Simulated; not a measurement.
# What other settings do to the phonons of PbS2 (model cell, started as fluorite), part 2 of 2

Which inputs matter for the phonons of PbS2 (model cell, started as fluorite), and which break the run?

DFT PBEsol, scalar-relativistic, plane waves, PAW.

So far, highest frequency on the path or at a solved wavevector (cm⁻¹): step 3 (response at finite wavevector) 129.

The structure was built from a prototype and need not be the compound's stable phase.

## Step 4: Test: SCF threshold 1e-05 eV

The change under test: SCF threshold 1e-05 eV. Left out, the threshold of a response run is 1e-10 eV or tighter, since second derivatives need a tighter ground state than energies do; the typed value is looser. Against the base run the input also has a 2×2×2 q mesh and a cap on SCF iterations.

Input file input.yaml:

```yaml
crystal:
  lattice:
    - [0.0, 3.3238060899, 3.3238060899]
    - [3.3238060899, 0.0, 3.3238060899]
    - [3.3238060899, 3.3238060899, 0.0]
  atoms:
    - { symbol: Pb, position: [0.0, 0.0, 0.0] }
    - { symbol: S, position: [0.25, 0.25, 0.25] }
    - { symbol: S, position: [0.75, 0.75, 0.75] }
kpoints:
  mp_grid: { grid: [12, 12, 12] }
hamiltonian:
  xc: pbesol
scf:
  occupations: { method: methfessel_paxton, width: 0.15 }
  max_iter: 80
  convergence: { dr2_threshold: 1.0e-05 }
output:
  eigenvalues: true
phonons:
  method: dfpt
  qmesh: [2, 2, 2]
  temperatures: { t_max: 1000, t_step: 50 }
  qpath:
    path:
      - [[0.0, 0.0, 0.0], [0.5, 0.0, 0.5], [0.625, 0.25, 0.625]]
      - [[0.375, 0.375, 0.75], [0.0, 0.0, 0.0], [0.5, 0.5, 0.5], [0.5, 0.25, 0.75], [0.5, 0.0, 0.5]]
    npoints: 10
```

Run with:

```console
$ dft run input.yaml --threads 4 --pin off --max-ram 7168MiB --backend cpu --events-out ev --progress --plain --runs-dir out
```

Numbers of over 12 decimals in the logs are rounded to 6 here.

Output:

```text
Warning: phonons: the dynamical matrix that this run interpolates holds no multipole term above the dipole-dipole one, and a site of this crystal is no centre of inversion, so its interpolated transverse optical and acoustic branches and sound speeds can stay off near Gamma, and the density of states and the thermodynamics with them. What a run solves at a wave vector of phonons.qpoints, Gamma apart, where the deck admits one, is free of this, and under fd what a larger phonons.supercell samples
Engine: dft, aarch64-unknown-linux-gnu
Pseudopotentials: kind: paw
Pseudopotential: Pb, paw, valence charge 14, recommended cutoff 420 eV (normal), Pb.paw
Pseudopotential: S, paw, valence charge 6, recommended cutoff 420 eV (normal), S.paw
Functional definition: PBEsol
  exchange = pbesol_x
  correlation = pbesol_c
Crystal: 3 atoms, lattice volume = 73.441 Å³
Basis set: ecut = 420 eV, 1459 PW (Γ), exchange–correlation on 64×64×64 points (8 copies of the dense FFT grid, shifted against one another)
Bands: 17, of which v1, the nominal top of the filled ones, is band 13 counted from 1 (12 counted from 0)
Symmetry: 48 space group operations
k-points: 72 of 1728
Non-local potential: Pb, projectors of the file, l = 0: 2, l = 1: 2, l = 2: 2, l = 3: 2
Non-local potential: S, projectors of the file, l = 0: 2, l = 1: 2, l = 2: 2
PAW form: soft (Blöchl's): semilocal exchange-correlation on the pseudo side does not see the compensation charge
PAW frozen core: Pb, regenerated for the run's functional, and the local potential with it (the file was generated under x = pbe(κ = 0.804, μ = 0.219515), c = pbe(β = 0.066725))
PAW frozen core: S, regenerated for the run's functional, and the local potential with it (the file was generated under x = pbe(κ = 0.804, μ = 0.219515), c = pbe(β = 0.066725))
PAW one-centre angular grid: Pb, 590 points (default); XC on 64 Gauss nodes
PAW one-centre angular grid: S, 110 points (default); XC on 64 Gauss nodes
Initial density: superposition of atomic densities (neutral atoms: chi_scale 0, normalization atom), corrected by the library's trained network
Initial wavefunctions: pseudopotential atomic-orbital guess
Functional: x = pbesol(κ = 0.804, μ = 0.123457), c = pbesol(β = 0.046)
SCF iter   1: F=—  HF=-13523.961316 eV  |F-HF|=—  |Δ(HF+E_count)|=         —  Δρ=5.95e-3  dr2=3.68e-2  ethr=1.77e-3  ⟨swp⟩=7.0  Hψ=6801  notcnv=0
preconditioner: auto → LDOS  [metal: Δε(μ)=0.009 eV  Ē_g=13.017 eV  σ=0.150 eV  W_gap=0.05  n_scr=14 (ndim 8)  ℏωp=22.1 eV  f_vac=0.047  D(μ)=4.28/eV (n_scr^D=50)  β→1.0]
SCF iter   2: F=—  HF=-13523.950727 eV  |F-HF|=—  |Δ(HF+E_count)|=   1.06e-2  S|Δr|=    0.00e0  Δρ=2.08e-3  dr2=6.00e-3  ethr=1.42e-4  ⟨swp⟩=2.1  Hψ=2308  notcnv=0
SCF iter   3: F=—  HF=-13523.949350 eV  |F-HF|=—  |Δ(HF+E_count)|=   1.38e-3  S|Δr|=    0.00e0  Δρ=9.81e-4  dr2=4.23e-4  ethr=2.31e-5  ⟨swp⟩=2.0  Hψ=2080  notcnv=0
SCF iter   4: F=—  HF=-13523.949242 eV  |F-HF|=—  |Δ(HF+E_count)|=   1.08e-4  S|Δr|=    0.00e0  Δρ=1.39e-4  dr2=1.82e-5  ethr=1.63e-6  ⟨swp⟩=2.0  Hψ=1888  notcnv=0
SCF iter   5: F=-13523.949236 eV  HF=-13523.949235 eV  |F-HF|=1.56e-7  |Δ(HF+E_count)|=   6.45e-6  S|Δr|=    0.00e0  Δρ=2.51e-5  dr2=3.31e-7  ethr=3.85e-8  ⟨swp⟩=13.0  Hψ=13020  notcnv=0
SCF 1 converged in 5 iterations: F = -13523.949236 eV  dr2 = 3.31e-7
[...]
SCF 2 converged in 2 iterations: F = -13523.949236 eV  dr2 = 3.27e-8
phonons: the bands overlap, so this run is a metal and interpolates without the dipole-dipole term. If the crystal is really an insulator or semiconductor, its LO-TO splitting is missing
NSCF: frozen V_eff on 72 k-points
NSCF: frozen V_eff on 163 k-points
DFPT response loops at q = (0, 0, 0) (fractional): preconditioner auto → Kerker (q_TF=auto, 2.295 Å⁻¹) (partly filled bands, converged f_vac=0.045); β = 1.00, the filter's whole step (`scf.mixing.beta` (0.50) is not read by the response loops under this deck's `scf.mixing.preconditioner`; to damp them name `kerker` or `kerker_dos`, under which they read `scf.mixing.beta`, and type it under 1.00, their step now; both keys bind the ground state too); Broyden in place of MSR1
NSCF: frozen V_eff on 952 k-points
DFPT response loops at q = (0, 0, -0.5) (fractional): mixed as the last ones told, above
NSCF: frozen V_eff on 560 k-points
DFPT response loops at q = (0, -0.5, -0.5) (fractional): mixed as the last ones told, above
```

Run time: 70 s. Hardware: 4 threads of Arm Neoverse V1, shared host; peak memory 1.6 GiB.

The run was cut off at the time limit after its SCF cycle had converged; no result of it is taken.

The program's message: “Warning: rende”

The fault put into the input: an SCF threshold too loose for phonons.

## Step 5: Test: Methfessel-Paxton smearing 0.05 eV

The change under test: Methfessel-Paxton smearing 0.05 eV. Smearing changes how the states near the Fermi level or the gap screen a displacement. Against the base run the input also has a 2×2×2 q mesh.

input.yaml, as its differences from that of step 4:

```diff
@@ -14,5 +14,3 @@
 scf:
-  occupations: { method: methfessel_paxton, width: 0.15 }
-  max_iter: 80
-  convergence: { dr2_threshold: 1.0e-05 }
+  occupations: { method: methfessel_paxton, width: 0.05 }
 output:
```

Output:

```text
Warning: phonons: the dynamical matrix that this run interpolates holds no multipole term above the dipole-dipole one, and a site of this crystal is no centre of inversion, so its interpolated transverse optical and acoustic branches and sound speeds can stay off near Gamma, and the density of states and the thermodynamics with them. What a run solves at a wave vector of phonons.qpoints, Gamma apart, where the deck admits one, is free of this, and under fd what a larger phonons.supercell samples
Engine: dft, aarch64-unknown-linux-gnu
Pseudopotentials: kind: paw
Pseudopotential: Pb, paw, valence charge 14, recommended cutoff 420 eV (normal), Pb.paw
Pseudopotential: S, paw, valence charge 6, recommended cutoff 420 eV (normal), S.paw
Functional definition: PBEsol
  exchange = pbesol_x
  correlation = pbesol_c
Crystal: 3 atoms, lattice volume = 73.441 Å³
Basis set: ecut = 420 eV, 1459 PW (Γ), exchange–correlation on 64×64×64 points (8 copies of the dense FFT grid, shifted against one another)
Bands: 17, of which v1, the nominal top of the filled ones, is band 13 counted from 1 (12 counted from 0)
Symmetry: 48 space group operations
k-points: 72 of 1728
Non-local potential: Pb, projectors of the file, l = 0: 2, l = 1: 2, l = 2: 2, l = 3: 2
Non-local potential: S, projectors of the file, l = 0: 2, l = 1: 2, l = 2: 2
PAW form: soft (Blöchl's): semilocal exchange-correlation on the pseudo side does not see the compensation charge
PAW frozen core: Pb, regenerated for the run's functional, and the local potential with it (the file was generated under x = pbe(κ = 0.804, μ = 0.219515), c = pbe(β = 0.066725))
PAW frozen core: S, regenerated for the run's functional, and the local potential with it (the file was generated under x = pbe(κ = 0.804, μ = 0.219515), c = pbe(β = 0.066725))
PAW one-centre angular grid: Pb, 590 points (default); XC on 64 Gauss nodes
PAW one-centre angular grid: S, 110 points (default); XC on 64 Gauss nodes
Initial density: superposition of atomic densities (neutral atoms: chi_scale 0, normalization atom), corrected by the library's trained network
Initial wavefunctions: pseudopotential atomic-orbital guess
Functional: x = pbesol(κ = 0.804, μ = 0.123457), c = pbesol(β = 0.046)
SCF iter   1: F=—  HF=-13523.961052 eV  |F-HF|=—  |Δ(HF+E_count)|=         —  Δρ=5.90e-3  dr2=3.62e-2  ethr=1.77e-3  ⟨swp⟩=7.3  Hψ=7021  notcnv=0
preconditioner: auto → LDOS  [metal: Δε(μ)=0.009 eV  Ē_g=13.017 eV  σ=0.050 eV  W_gap=0.15  n_scr=14 (ndim 8)  ℏωp=22.1 eV  f_vac=0.047  D(μ)=4.52/eV (n_scr^D=58)  β→1.0]
SCF iter   2: F=—  HF=-13523.950349 eV  |F-HF|=—  |Δ(HF+E_count)|=   1.07e-2  S|Δr|=    0.00e0  Δρ=1.96e-3  dr2=5.32e-3  ethr=1.39e-4  ⟨swp⟩=2.9  Hψ=2548  notcnv=0  defer=2
SCF iter   3: F=—  HF=-13523.949215 eV  |F-HF|=—  |Δ(HF+E_count)|=   1.13e-3  S|Δr|=    0.00e0  Δρ=8.44e-4  dr2=3.37e-4  ethr=2.05e-5  ⟨swp⟩=2.0  Hψ=2445  notcnv=0  defer=2
SCF iter   4: F=—  HF=-13523.949117 eV  |F-HF|=—  |Δ(HF+E_count)|=   9.82e-5  S|Δr|=    0.00e0  Δρ=1.38e-4  dr2=1.27e-5  ethr=1.30e-6  ⟨swp⟩=2.0  Hψ=1905  notcnv=0  defer=2
SCF iter   5: F=—  HF=-13523.949110 eV  |F-HF|=—  |Δ(HF+E_count)|=   6.75e-6  S|Δr|=    0.00e0  Δρ=1.63e-5  dr2=1.12e-7  ethr=4.89e-8  ⟨swp⟩=2.0  Hψ=2101  notcnv=0  defer=2
SCF iter   6: F=—  HF=-13523.949113 eV  |F-HF|=—  |Δ(HF+E_count)|=   2.98e-6  S|Δr|=    0.00e0  Δρ=1.97e-6  dr2=2.57e-9  ethr=4.32e-10  ⟨swp⟩=2.0  Hψ=1823  notcnv=0  defer=2
SCF iter   7: F=—  HF=-13523.949113 eV  |F-HF|=—  |Δ(HF+E_count)|=   3.26e-9  S|Δr|=    0.00e0  Δρ=3.55e-7  dr2=1.11e-10  ethr=9.89e-12  ⟨swp⟩=2.0  Hψ=2171  notcnv=0  defer=2
SCF iter   8: F=-13523.949113 eV  HF=-13523.949113 eV  |F-HF|=3.64e-12  |Δ(HF+E_count)|=  3.82e-11  S|Δr|=    0.00e0  Δρ=5.37e-8  dr2=4.80e-12  ethr=1.00e-12  ⟨swp⟩=6.3  Hψ=5963  notcnv=0
SCF 1 converged in 8 iterations: F = -13523.949113 eV  dr2 = 4.80e-12
[...]
eigensolver tolerance schedule: the retry pair's looser diagonalisation over-reported the residual by 158128.37 of it (diagonalisation noise at an unbounded share of the residual, at the tolerance the schedule requests for it); recorded, not acted on — ethr = c·dr2/N_el stays at c = 1.0e-1
[...]
SCF 2 converged in 7 iterations: F = -13523.949113 eV  dr2 = 6.39e-12
phonons: the bands overlap, so this run is a metal and interpolates without the dipole-dipole term. If the crystal is really an insulator or semiconductor, its LO-TO splitting is missing
NSCF: frozen V_eff on 72 k-points
NSCF: frozen V_eff on 163 k-points
DFPT response loops at q = (0, 0, 0) (fractional): preconditioner auto → Kerker (q_TF=auto, 2.295 Å⁻¹) (partly filled bands, converged f_vac=0.045); β = 1.00, the filter's whole step (`scf.mixing.beta` (0.50) is not read by the response loops under this deck's `scf.mixing.preconditioner`; to damp them name `kerker` or `kerker_dos`, under which they read `scf.mixing.beta`, and type it under 1.00, their step now; both keys bind the ground state too); Broyden in place of MSR1
NSCF: frozen V_eff on 952 k-points
DFPT response loops at q = (0, 0, -0.5) (fractional): mixed as the last ones told, above
NSCF: frozen V_eff on 560 k-points
DFPT response loops at q = (0, -0.5, -0.5) (fractional): mixed as the last ones told, above
```

Wall time 70 s (4 threads); peak memory 1.6 GiB.

The run was cut off at the time limit after its SCF cycle had converged; no result of it is taken.

The program's message: “Warning: rende”

## Step 6: Test: a typed displacement of 0.08 Å

The change under test: a typed displacement of 0.08 Å. A short step drowns in force noise and a long one picks up anharmonic terms. Against the base run the input also has finite displacements, to which this key belongs, in place of linear response, in a 2×2×2 supercell.

input.yaml, as its differences from that of step 5:

```diff
@@ -14,3 +14,3 @@
 scf:
-  occupations: { method: methfessel_paxton, width: 0.05 }
+  occupations: { method: methfessel_paxton, width: 0.15 }
 output:
@@ -18,4 +18,4 @@
 phonons:
-  method: dfpt
-  qmesh: [2, 2, 2]
+  method: fd
+  supercell: [2, 2, 2]
   temperatures: { t_max: 1000, t_step: 50 }
@@ -26 +26,2 @@
     npoints: 10
+  amplitude: 0.08
```

Output:

```text
Warning: phonons: the dynamical matrix that this run interpolates holds no multipole term above the dipole-dipole one, and a site of this crystal is no centre of inversion, so its interpolated transverse optical and acoustic branches and sound speeds can stay off near Gamma, and the density of states and the thermodynamics with them. What a run solves at a wave vector of phonons.qpoints, Gamma apart, where the deck admits one, is free of this, and under fd what a larger phonons.supercell samples
Engine: dft, aarch64-unknown-linux-gnu
Pseudopotentials: kind: paw
Pseudopotential: Pb, paw, valence charge 14, recommended cutoff 420 eV (normal), Pb.paw
Pseudopotential: S, paw, valence charge 6, recommended cutoff 420 eV (normal), S.paw
Functional definition: PBEsol
  exchange = pbesol_x
  correlation = pbesol_c
Crystal: 24 atoms, lattice volume = 587.526 Å³
Basis set: ecut = 420 eV, 11575 PW (Γ), exchange–correlation on 128×128×128 points (8 copies of the dense FFT grid, shifted against one another)
Bands: 124, of which v1, the nominal top of the filled ones, is band 104 counted from 1 (103 counted from 0)
Symmetry: 384 space group operations
k-points: 16 of 216
Non-local potential: Pb, projectors of the file, l = 0: 2, l = 1: 2, l = 2: 2, l = 3: 2
Non-local potential: S, projectors of the file, l = 0: 2, l = 1: 2, l = 2: 2
PAW form: soft (Blöchl's): semilocal exchange-correlation on the pseudo side does not see the compensation charge
PAW frozen core: Pb, regenerated for the run's functional, and the local potential with it (the file was generated under x = pbe(κ = 0.804, μ = 0.219515), c = pbe(β = 0.066725))
PAW frozen core: S, regenerated for the run's functional, and the local potential with it (the file was generated under x = pbe(κ = 0.804, μ = 0.219515), c = pbe(β = 0.066725))
PAW one-centre angular grid: Pb, 590 points (default); XC on 64 Gauss nodes
PAW one-centre angular grid: S, 110 points (default); XC on 64 Gauss nodes
Initial density: handed on by an earlier stage of this run
Initial wavefunctions: those handed on with the density
Functional: x = pbesol(κ = 0.804, μ = 0.123457), c = pbesol(β = 0.046)
SCF iter   1: F=—  HF=-108191.593885 eV  |F-HF|=—  |Δ(HF+E_count)|=         —  Δρ=6.83e-8  dr2=4.70e-11  ethr=4.81e-12  ⟨swp⟩=3.0  Hψ=5119  notcnv=0
preconditioner: auto → LDOS  [metal: Δε(μ)=0.014 eV  Ē_g=11.897 eV  σ=0.150 eV  W_gap=0.08  n_scr=112 (ndim 8)  ℏωp=22.1 eV  f_vac=0.045  D(μ)=35.10/eV (n_scr^D=338)  β→1.0]
SCF iter   2: F=-108191.593885 eV  HF=-108191.593885 eV  |F-HF|=1.46e-11  |Δ(HF+E_count)|=  1.46e-11  S|Δr|=    0.00e0  Δρ=2.54e-8  dr2=5.20e-12  ethr=1.00e-12  ⟨swp⟩=3.2  Hψ=4460  notcnv=0
SCF 1 converged in 2 iterations: F = -108191.593885 eV  dr2 = 5.20e-12
[...]
Bands: 17, of which v1, the nominal top of the filled ones, is band 13 counted from 1 (12 counted from 0)
Symmetry: 48 space group operations
k-points: 72 of 1728
[...]
eigensolver tolerance schedule: the retry pair's looser diagonalisation over-reported the residual by 166806.43 of it (diagonalisation noise at an unbounded share of the residual, at the tolerance the schedule requests for it); recorded, not acted on — ethr = c·dr2/N_el stays at c = 1.0e-1
[...]
SCF 2 converged in 3 iterations: F = -13523.949236 eV  dr2 = 2.22e-10
[...]
phonons: the bands overlap, so this run is a metal and interpolates without the dipole-dipole term. If the crystal is really an insulator or semiconductor, its LO-TO splitting is missing
Symmetry: 8 space group operations
k-points: 30 of 216 (time reversal used)
[...]
SCF 3 converged in 10 iterations: F = -108191.585548 eV  dr2 = 3.99e-11
Symmetry: 4 space group operations
k-points: 46 of 216 (time reversal used)
```

The job ended after 2.1 min (4 threads; peak memory 3.5 GiB).

The run was cut off at the time limit after its SCF cycle had converged; no result of it is taken.

The program's message: “Warning: rende”

## Step 7: Results

| Property | Result |
| --- | --- |
| highest optical mode at the zone centre (no LO-TO term), base | 117 cm⁻¹ |
| lowest optical zone-centre mode, base | 109 cm⁻¹ |

In words: With SCF threshold 1e-05 eV the run was stopped at its time limit after 70 s, which says nothing on the setting. With Methfessel-Paxton smearing 0.05 eV the run was stopped at its time limit after 70 s, which says nothing on the setting. With a typed displacement of 0.08 Å the run was stopped at its time limit after 124 s, which says nothing on the setting. The base run itself has imaginary modes: it ran to its end, but the structure is not a minimum. With no gap, or one that is small against the smearing, the frequencies hang on the k mesh and the smearing, most of all near Kohn anomalies. Spin-orbit coupling is left out, which can matter for the heavy elements here. The starting cell was built on a prototype and not taken from a measurement, so the phase need not exist. These are harmonic frequencies at zero temperature: anharmonic shifts, linewidths and thermal expansion are left out.

[Logs are printed without paths, hosts, clocks, repeated set-up lines and the standing remarks that a program may print on its own settings, such as how far it seeks lower states.]

[Hosts, paths, dates, database ids (printed as entryN), source tags and the programs' standing remarks are cut or masked in the printed files.]
